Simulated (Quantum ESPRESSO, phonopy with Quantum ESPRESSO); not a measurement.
# TlOs (Pm-3m): linear response and finite displacements

Aim: phonons of TlOs (Pm-3m) by perturbation theory and by displaced supercells.

Main program and level: Quantum ESPRESSO 7.5; DFT LDA, scalar-relativistic, plane waves, JTH PAW pseudopotentials.

Report form: the programs' logs are mostly left out.

The structure was built from a prototype and need not be the compound's stable phase.

### 1. Set-up

The structure is cubic, space group Pm-3m (No. 221). Conventional cell: a = 3.447 Å, b = 3.447 Å, c = 3.447 Å, α = 90.00°, β = 90.00°, γ = 90.00°. Nearest to Os lie 8 Tl at 2.98 Å. Nearest to Tl lie 8 Os at 2.98 Å. Farther neighbours are not listed.

### 2. A first look

A cheap run with smearing and empty bands tells whether the crystal has a gap, which decides between fixed occupations and smearing later on.

Input file probe.in:

```
 &control
    calculation='scf',
    prefix='x',
    outdir='./tmp',
    pseudo_dir='./pseudo',
    tprnfor=.true.,
    tstress=.true.,
    verbosity='high',
 /
 &system
    ibrav=1,
    celldm(1)=6.51327115,
    nat=2,
    ntyp=2,
    ecutwfc=40.0,
    ecutrho=200.0,
    occupations='smearing',
    smearing='gaussian',
    degauss=0.01,
 /
 &electrons
    conv_thr=1.0d-07,
    mixing_beta=0.7,
    electron_maxstep=100,
 /
ATOMIC_SPECIES
 Os    190.2300  Os.upf
 Tl    204.3800  Tl.upf
ATOMIC_POSITIONS crystal
 Os     0.000000000   0.000000000   0.000000000
 Tl     0.500000000   0.500000000   0.500000000
K_POINTS automatic
 6 6 6 0 0 0
```

On the command line:

```sh
$ OMP_NUM_THREADS=1 mpirun -n 4 pw.x -nk 4 -in probe.in > probe.out
```

It took 2.8 s on 4 MPI ranks of Arm Neoverse V2, shared host; 11 s of CPU time.

This step gave:

| Property | Result |
| --- | --- |
| volume per atom | 20.47 Å³ |
| pressure | -23.58 GPa |
| gap on the k-mesh | 0 eV |

No gap opens on this mesh, so smearing is kept; the start stands at -24 GPa.

### 3. Relaxing the cell and atoms

The relaxation runs at a cutoff a fifth above that of the response, since stress converges more slowly with the basis than frequencies do. Forces and stress are brought to rest with tight thresholds.

Input file relax.in:

```
 &control
    calculation='vc-relax',
    prefix='x',
    outdir='./tmp',
    pseudo_dir='./pseudo',
    tprnfor=.true.,
    tstress=.true.,
    forc_conv_thr=2.0d-05,
    etot_conv_thr=1.0d-07,
    nstep=40,
 /
 &system
    ibrav=1,
    celldm(1)=6.51327115,
    nat=2,
    ntyp=2,
    ecutwfc=48,
    ecutrho=240.0,
    occupations='smearing',
    smearing='mv',
    degauss=0.02,
 /
 &electrons
    conv_thr=1.0d-11,
    mixing_beta=0.7,
    electron_maxstep=100,
 /
 &ions
 /
 &cell
    press_conv_thr=0.2,
 /
ATOMIC_SPECIES
 Os    190.2300  Os.upf
 Tl    204.3800  Tl.upf
ATOMIC_POSITIONS crystal
 Os     0.000000000   0.000000000   0.000000000
 Tl     0.500000000   0.500000000   0.500000000
K_POINTS automatic
 10 10 10 0 0 0
```

On the command line:

```sh
$ OMP_NUM_THREADS=1 mpirun -n 4 pw.x -nk 4 -in relax.in > relax.out
```

Run time: 67 s. Hardware: 4 MPI ranks; 4.5 min of CPU time.

The steps of the relaxation:

| step | energy less that of the first step (eV) | largest force (eV/Å) | pressure (GPa) | volume (Å³) |
| --- | --- | --- | --- | --- |
| 1 | 0.0000 | 0.0000 | -23.40 | 40.95 |
| 2 | -0.5363 | 0.0000 | -11.26 | 36.25 |
| 3 | -0.5897 | 0.0000 | 8.45 | 32.78 |
| 4 | -0.6202 | 0.0000 | -1.07 | 34.18 |
| 5 | -0.6208 | 0.0000 | -0.08 | 34.02 |
| 6 | -0.6208 | 0.0000 | 0.00 | 34.00 |
| 7 | -0.6208 | 0.0000 | 0.00 | 34.00 |
| 8 | -0.6032 | 0.0000 | 0.14 | 34.00 |

| conventional cell, symmetrised | before | after | change |
| --- | --- | --- | --- |
| a (Å) | 3.447 | 3.240 | -6.0 % |
| b (Å) | 3.447 | 3.240 | -6.0 % |
| c (Å) | 3.447 | 3.240 | -6.0 % |
| volume (Å³/atom) | 20.47 | 17.00 | -17.0 % |

Final coordinates:

```
CELL_PARAMETERS angstrom
3.23973 0.00000 0.00000
0.00000 3.23973 0.00000
0.00000 0.00000 3.23973
ATOMIC_POSITIONS crystal
Os 0.00000 0.00000 0.00000
Tl 0.50000 0.50000 0.50000
```

The last row of the table of steps is pw.x's closing run on a basis chosen anew for the final cell, so its energy can jump.

Numbers from this step:

| Property | Result |
| --- | --- |
| volume per atom | 17.00 Å³ |
| pressure | 0.1380 GPa |

The volume changes by -17.0 % from the cell with which this run began.

### 4. Relaxation

A variable-cell run keeps the plane waves of its start, so its end shows a stress on a fresh basis; a second run from that cell removes it.

relax.in, as its differences from that of step 3:

```diff
@@ -13,3 +13,3 @@
     ibrav=1,
-    celldm(1)=6.51327115,
+    celldm(1)=6.12220543,
     nat=2,
```

The job ended after 25 s (4 MPI ranks).

Little changed from the start: no atom moved by 0.005 Å and no cell edge by 0.1 %.

This step gave:

```
volume per atom : 17.01 Å³
pressure        : 0.003000 GPa
```

### 5. Self-consistent run for the response

The response is built on this ground state, so it is converged far tighter than an energy would need. Smearing stays on, as the first look found no gap above 0.3 eV.

Input file scf.in:

```
 &control
    calculation='scf',
    prefix='x',
    outdir='./tmp',
    pseudo_dir='./pseudo',
    tprnfor=.true.,
    tstress=.true.,
 /
 &system
    ibrav=1,
    celldm(1)=6.12355061,
    nat=2,
    ntyp=2,
    ecutwfc=40.0,
    ecutrho=200.0,
    occupations='smearing',
    smearing='mv',
    degauss=0.02,
 /
 &electrons
    conv_thr=1.0d-12,
    mixing_beta=0.7,
    electron_maxstep=100,
 /
ATOMIC_SPECIES
 Os    190.2300  Os.upf
 Tl    204.3800  Tl.upf
ATOMIC_POSITIONS crystal
 Os     0.000000000   0.000000000   0.000000000
 Tl     0.500000000   0.500000000   0.500000000
K_POINTS automatic
 10 10 10 0 0 0
```

On the command line:

```sh
$ OMP_NUM_THREADS=1 mpirun -n 4 pw.x -nk 4 -in scf.in > scf.out
```

It took 5.4 s on 4 MPI ranks; 21 s of CPU time.

This step gave:

| Property | Result |
| --- | --- |
| pressure | -0.119 GPa |

The cell stands at -0.12 GPa, close enough for phonons.

### 6. Linear response on the mesh

Linear response treats each wavevector in the unit cell, with no supercell; the 2×2×2 mesh fixes the range of the force constants to be had.

Input file ph.in:

```
phonons
 &inputph
    prefix='x',
    outdir='./tmp',
    fildyn='x.dyn',
    tr2_ph=1.0d-18,
    alpha_mix(1)=0.4,
    nmix_ph=8,
    ldisp=.true.,
    nq1=2,
    nq2=2,
    nq3=2,
 /
```

On the command line:

```sh
$ OMP_NUM_THREADS=1 mpirun -n 4 ph.x -nk 4 -in ph.in > ph.out
```

Run time: 4.9 min. Hardware: 4 MPI ranks.

Read from the output:

```
largest acoustic frequency at the zone centre before the sum rule  : -0.24 cm⁻¹
highest optical zone-centre mode (no LO-TO term)                   : 154.8 cm⁻¹
lowest optical zone-centre mode                                    : 154.8 cm⁻¹
lowest mode on the q mesh (acoustic ones at the zone centre apart) : -27.87 cm⁻¹
```

Frequencies (cm⁻¹) at each irreducible wavevector; negative means imaginary. Frequencies by wavevector:

| q (fractions) | star | mode 1 | mode 2 | mode 3 | mode 4 | mode 5 | mode 6 |
| --- | --- | --- | --- | --- | --- | --- | --- |
| 0 0 0 | 1 | -0.24 | -0.24 | -0.24 | 154.8 | 154.8 | 154.8 |
| 0 0 -0.5 | 3 | 36.53 | 36.53 | 106.8 | 106.8 | 107.4 | 155 |
| 0 -0.5 -0.5 | 3 | 6.43 | 6.43 | 79.96 | 98.4 | 175.8 | 175.8 |
| -0.5 -0.5 -0.5 | 1 | -27.87 | -27.87 | -27.87 | 144.5 | 144.5 | 144.5 |

The acoustic modes at Γ come out as far as 0.2 cm⁻¹ from zero, where they should vanish, a small numerical error.

### 7. Force constants in real space

The dynamical matrices of the mesh are Fourier-transformed to force constants in real space.

Input file q2r.in:

```
 &input
    fildyn='x.dyn',
    zasr='simple',
    flfrc='x.fc',
 /
```

On the command line:

```sh
$ q2r.x < q2r.in > q2r.out
```

Elapsed: 0.47 s, on 1 thread.

### 8. Dispersion

From the force constants any wavevector is cheap; points of the mesh come back as solved, but for the sum rule and, in polar crystals, the LO-TO term at Γ; the rest is interpolation.

Input file matdyn.in:

```
 &input
    asr='simple',
    flfrc='x.fc',
    flfrq='x.freq',
    flvec='x.modes',
    q_in_band_form=.true.,
    q_in_cryst_coord=.true.,
 /
8
  0.0000000   0.0000000   0.0000000  12  ! GAMMA
  0.0000000   0.5000000   0.0000000  12  ! X
  0.5000000   0.5000000   0.0000000  12  ! M
  0.0000000   0.0000000   0.0000000  12  ! GAMMA
  0.5000000   0.5000000   0.5000000  12  ! R
  0.0000000   0.5000000   0.0000000   1  ! X
  0.5000000   0.5000000   0.5000000  12  ! R
  0.5000000   0.5000000   0.0000000   1  ! M
```

On the command line:

```sh
$ matdyn.x -in matdyn.in > matdyn.out
```

Run time: 0.47 s. Hardware: 1 thread.

Read from the output:

* lowest frequency on the path: -34.22 cm⁻¹

Matdyn.x, sum rule simple. Phonon branches along the path, in cm⁻¹:

| point | branch 1 | branch 2 | branch 3 | branch 4 | branch 5 | branch 6 |
| --- | --- | --- | --- | --- | --- | --- |
| Γ | 0 | 0 | 0 | 155 | 155 | 155 |
| halfway | 20 | 20 | 77 | 134 | 134 | 154 |
| X | 36 | 36 | 107 | 107 | 107 | 155 |
| halfway | 31 | 53 | 62 | 103 | 155 | 165 |
| M | 6 | 6 | 80 | 98 | 176 | 176 |
| halfway | -32 | 40 | 94 | 122 | 130 | 164 |
| Γ | 0 | 0 | 0 | 155 | 155 | 155 |
| halfway | 30 | 30 | 61 | 139 | 148 | 148 |
| R | -28 | -28 | -28 | 144 | 144 | 144 |
| halfway | -23 | 28 | 67 | 125 | 151 | 162 |
| X | 36 | 36 | 107 | 107 | 107 | 155 |
| jump to R | -28 | -28 | -28 | 144 | 144 | 144 |
| halfway | -14 | -14 | 53 | 124 | 160 | 160 |
| M | 6 | 6 | 80 | 98 | 176 | 176 |

Lowest modes at the softest wavevector of the mesh; phase exp(i q.(R + tau)). The modes at q = (0.500, 0.500, 0.500) (shares of kinetic energy by element, %) (negative means imaginary):

| mode | frequency (cm⁻¹) | Os % | Tl % |
| --- | --- | --- | --- |
| 1 | -27.9 | 100 | 0 |
| 2 | -27.9 | 100 | 0 |
| 3 | -27.9 | 100 | 0 |
| 4 | 144.5 | 0 | 100 |
| 5 | 144.5 | 0 | 100 |
| 6 | 144.5 | 0 | 100 |

Displacements in mode 2 (-27.9 cm⁻¹), the largest set to 1, in the home cell:
```
Os1 1.00 0.00 0.00
Tl2 0.00 0.00 0.00
```

Displacements in mode 6 (144.5 cm⁻¹), the largest set to 1, in the home cell (x, y, z of the real part, then of the imaginary part):
```
Os1  0.00  0.00  0.00  0.00  0.00  0.00
Tl2  1.00  0.11 -0.02 -0.01  0.09 -0.08
```

Force constants by pair (phonopy on the run's constants); pairs near half the supercell's span include their periodic images. Pair force constants, by row:

| atom | neighbour | distance (Å) | third of the trace (eV/Å²) | along the pair's line (eV/Å²) |
| --- | --- | --- | --- | --- |
| Os1 | itself | 0 | 4.712 | – |
| Os1 | Tl | 2.806 | -1.086 | -3.752 |
| Os1 | Os | 3.24 | 0.7499 | -0.9559 |
| Os1 | Os | 4.583 | -0.2137 | -0.5498 |
| Os1 | Os | 5.613 | 2.364 | 2.364 |
| Tl2 | itself | 0 | 12.13 | – |
| Tl2 | Os | 2.806 | -1.086 | -3.752 |
| Tl2 | Tl | 3.24 | -0.9734 | -3.861 |
| Tl2 | Tl | 4.583 | 0.0191 | -0.1185 |
| Tl2 | Tl | 5.613 | -0.5867 | -0.5867 |

Mode patterns, pair constants, displacements and means over the zone were worked out by phonopy from the force constants of q2r.x.

The path dips to 34i cm⁻¹.

### 9. Sums over the zone

Sums over the zone need many more wavevectors than were solved, so the interpolation is sampled on a dense mesh.

Input file matdyn.in:

```
 &input
    asr='simple',
    flfrc='x.fc',
    dos=.true.,
    fldos='x.dos',
    nk1=14,
    nk2=14,
    nk3=14,
    deltaE=0.3,
 /
```

On the command line:

```sh
$ matdyn.x -in matdyn.in > matdyn.out
```

Run time: 4.2 s. Hardware: 1 thread.

This step gave:

```yaml
share_of_modes_beyond_3i_cm_minus1_on_the_dense_interpolated_mesh: 0.1185
```

The phonon density of states has structure finer than the step of the table below, so its rows give means over 10 cm⁻¹, whole bins alone (the curve runs from -33.3 to 175 cm⁻¹). Peaks (cm⁻¹: height): total -18.9: 0.0342, 51.9: 0.0353, 65.1: 0.0494, 123.9: 0.0497, 156.3: 0.100; Os -14.1: 0.0241, 51.9: 0.0292, 65.1: 0.0435, 90.3: 0.0216, 156.3: 0.0272; Tl -18.9: 0.0103, 123.9: 0.0419, 156.3: 0.0732.

Tetrahedra. Table of phonon density of states by wavenumber; means over each step; values in 1/cm⁻¹/cell:

| wavenumber (cm⁻¹) | total | Os | Tl |
| --- | --- | --- | --- |
| -20 | 0.0291 | 0.0206 | 0.00847 |
| -10 | 0.0266 | 0.0190 | 0.00756 |
| 0 | 0.0179 | 0.0129 | 0.00491 |
| 10 | 0.0179 | 0.0128 | 0.00512 |
| 20 | 0.0215 | 0.0155 | 0.00595 |
| 30 | 0.0254 | 0.0191 | 0.00622 |
| 40 | 0.0260 | 0.0203 | 0.00576 |
| 50 | 0.0326 | 0.0267 | 0.00590 |
| 60 | 0.0276 | 0.0239 | 0.00373 |
| 70 | 0.0307 | 0.0262 | 0.00441 |
| 80 | 0.0151 | 0.0119 | 0.00321 |
| 90 | 0.0176 | 0.0150 | 0.00264 |
| 100 | 0.00746 | 9.0e-4 | 0.00655 |
| 110 | 0.0260 | 0.00189 | 0.0241 |
| 120 | 0.0357 | 0.00528 | 0.0304 |
| 130 | 0.0388 | 0.00752 | 0.0313 |
| 140 | 0.0348 | 0.00908 | 0.0257 |
| 150 | 0.0436 | 0.0116 | 0.0320 |
| 160 | 0.0853 | 0.0222 | 0.0631 |
| 170 | 0.0288 | 0.00869 | 0.0202 |

### 10. Modes with the sum rule

A rigid shift of the crystal must cost nothing, but grids and finite bases break this; the acoustic sum rule is imposed before the matrix is diagonalised again.

Input file dynmat.in:

```
 &input
    fildyn='x.dyn1',
    asr='simple',
    fileig='dynmat.eig',
 /
```

On the command line:

```sh
$ dynmat.x -in dynmat.in > dynmat.out
```

Elapsed: 0.47 s, on 1 thread.

Unit eigenvectors of the mass-weighted matrix after the sum rule; no LO-TO term. The modes at Γ (shares of kinetic energy by element, %):

| mode | frequency (cm⁻¹) | symmetry | Os % | Tl % |
| --- | --- | --- | --- | --- |
| 1 | 0.0 | acoustic | 48 | 52 |
| 2 | 0.0 | acoustic | 48 | 52 |
| 3 | 0.0 | acoustic | 48 | 52 |
| 4 | 154.8 | T1u | 52 | 48 |
| 5 | 154.8 | T1u | 52 | 48 |
| 6 | 154.8 | T1u | 52 | 48 |

Displacements in mode 6 (154.8 cm⁻¹), the largest set to 1:
```
Os1  1.00  0.00  0.00
Tl2 -0.93  0.00  0.00
```

The rule moves no optical mode by more than 0.1 cm⁻¹.

### 11. Sum rules set otherwise (asr no)

Without the rule the raw error of the acoustic modes shows.

Input file dynmat.in:

```
 &input
    fildyn='x.dyn1',
    asr='no',
    fileig='dynmat.eig',
 /
```

On the command line:

```sh
$ dynmat.x -in dynmat.in > dynmat.out
```

Elapsed: 0.47 s, on 1 thread.

Zone-centre frequencies as printed; negative means imaginary. Modes:

| mode | frequency (cm⁻¹) |
| --- | --- |
| 1 | -0.24 |
| 2 | -0.24 |
| 3 | -0.24 |
| 4 | 154.8 |
| 5 | 154.8 |
| 6 | 154.8 |

Against the first rule no mode moves by more than 0.3 cm⁻¹.

### 12. Sum rules set otherwise (asr crystal)

The rule can be imposed in more than one way; the choices should agree where the raw error is small.

Input file dynmat.in:

```
 &input
    fildyn='x.dyn1',
    asr='crystal',
    fileig='dynmat.eig',
 /
```

On the command line:

```sh
$ dynmat.x -in dynmat.in > dynmat.out
```

Wall time 0.47 s (1 thread).

Zone-centre frequencies as printed; negative means imaginary. Modes:

| mode | frequency (cm⁻¹) |
| --- | --- |
| 1 | 0 |
| 2 | 0 |
| 3 | 0 |
| 4 | 154.8 |
| 5 | 154.8 |
| 6 | 154.8 |

Against the first rule no mode moves by more than 0.1 cm⁻¹.

### 13. The dispersion under another sum rule (asr no)

The sum rule corrects the force constants themselves, so it can shift branches at any wavevector, low ones most.

Input file matdyn.in:

```
 &input
    asr='no',
    flfrc='x.fc',
    flfrq='x.freq',
    flvec='x.modes',
    q_in_band_form=.true.,
    q_in_cryst_coord=.true.,
 /
8
  0.0000000   0.0000000   0.0000000   8  ! GAMMA
  0.0000000   0.5000000   0.0000000   8  ! X
  0.5000000   0.5000000   0.0000000   8  ! M
  0.0000000   0.0000000   0.0000000   8  ! GAMMA
  0.5000000   0.5000000   0.5000000   8  ! R
  0.0000000   0.5000000   0.0000000   1  ! X
  0.5000000   0.5000000   0.5000000   8  ! R
  0.5000000   0.5000000   0.0000000   1  ! M
```

On the command line:

```sh
$ matdyn.x -in matdyn.in > matdyn.out
```

Run time: 0.47 s. Hardware: 1 thread.

Numbers from this step:

- lowest frequency on the path: -33.51 cm⁻¹

At the labelled points the branches move by no more than 0.3 cm⁻¹.

### 14. Forces on displaced supercells

Forces on all atoms of a supercell with one atom moved give a row of the force constants; symmetry keeps the number of cells small.

phonopy's generate_displacements, with the cell and distance of the script printed below, gave the displaced supercells; each was written as a pw.x input.

Input file disp-001.in:

```
 &control
    calculation='scf',
    prefix='x',
    outdir='./tmp',
    pseudo_dir='./pseudo',
    tprnfor=.true.,
 /
 &system
    ibrav=0,
    nat=16,
    ntyp=2,
    ecutwfc=40.0,
    ecutrho=200.0,
    occupations='smearing',
    smearing='mv',
    degauss=0.02,
 /
 &electrons
    conv_thr=1.0d-10,
    mixing_beta=0.7,
    electron_maxstep=100,
 /
ATOMIC_SPECIES
 Os    190.2300  Os.upf
 Tl    204.3800  Tl.upf
CELL_PARAMETERS angstrom
     6.480886862    0.000000000    0.000000000
     0.000000000    6.480886862    0.000000000
     0.000000000    0.000000000    6.480886862
ATOMIC_POSITIONS crystal
 Os     0.001542999   0.000000000   0.000000000
 Os     0.500000000   0.000000000   0.000000000
 Os     0.000000000   0.500000000   0.000000000
 Os     0.500000000   0.500000000   0.000000000
 Os     0.000000000   0.000000000   0.500000000
 Os     0.500000000   0.000000000   0.500000000
 Os     0.000000000   0.500000000   0.500000000
 Os     0.500000000   0.500000000   0.500000000
 Tl     0.250000000   0.250000000   0.250000000
 Tl     0.750000000   0.250000000   0.250000000
 Tl     0.250000000   0.750000000   0.250000000
 Tl     0.750000000   0.750000000   0.250000000
 Tl     0.250000000   0.250000000   0.750000000
 Tl     0.750000000   0.250000000   0.750000000
 Tl     0.250000000   0.750000000   0.750000000
 Tl     0.750000000   0.750000000   0.750000000
K_POINTS automatic
 5 5 5 0 0 0
```

On the command line:

```sh
$ OMP_NUM_THREADS=1 pw.x -in disp-001.in > disp-001.out
```

The job ended after 17 min (1 thread).

### 15. Forces on displaced supercells

disp-002.in, as its differences from disp-001.in of step 14:

```diff
@@ -30,3 +30,3 @@
 ATOMIC_POSITIONS crystal
- Os     0.001542999   0.000000000   0.000000000
+ Os     0.000000000   0.000000000   0.000000000
  Os     0.500000000   0.000000000   0.000000000
@@ -38,3 +38,3 @@
  Os     0.500000000   0.500000000   0.500000000
- Tl     0.250000000   0.250000000   0.250000000
+ Tl     0.251542999   0.250000000   0.250000000
  Tl     0.750000000   0.250000000   0.250000000
```

On the command line:

```sh
$ OMP_NUM_THREADS=1 pw.x -in disp-002.in > disp-002.out
```

The job ended after 14 min (1 thread).

[end of part 1 of 2]

[Host names and launcher messages were left out of these logs when they were recorded.]

[Logs are printed without paths, hosts, clocks, repeated set-up lines and the standing remarks that a program may print on its own settings, such as how far it seeks lower states.]

[Hosts, paths, dates, database ids (printed as entryN), source tags and the programs' standing remarks are cut or masked in the printed files.]
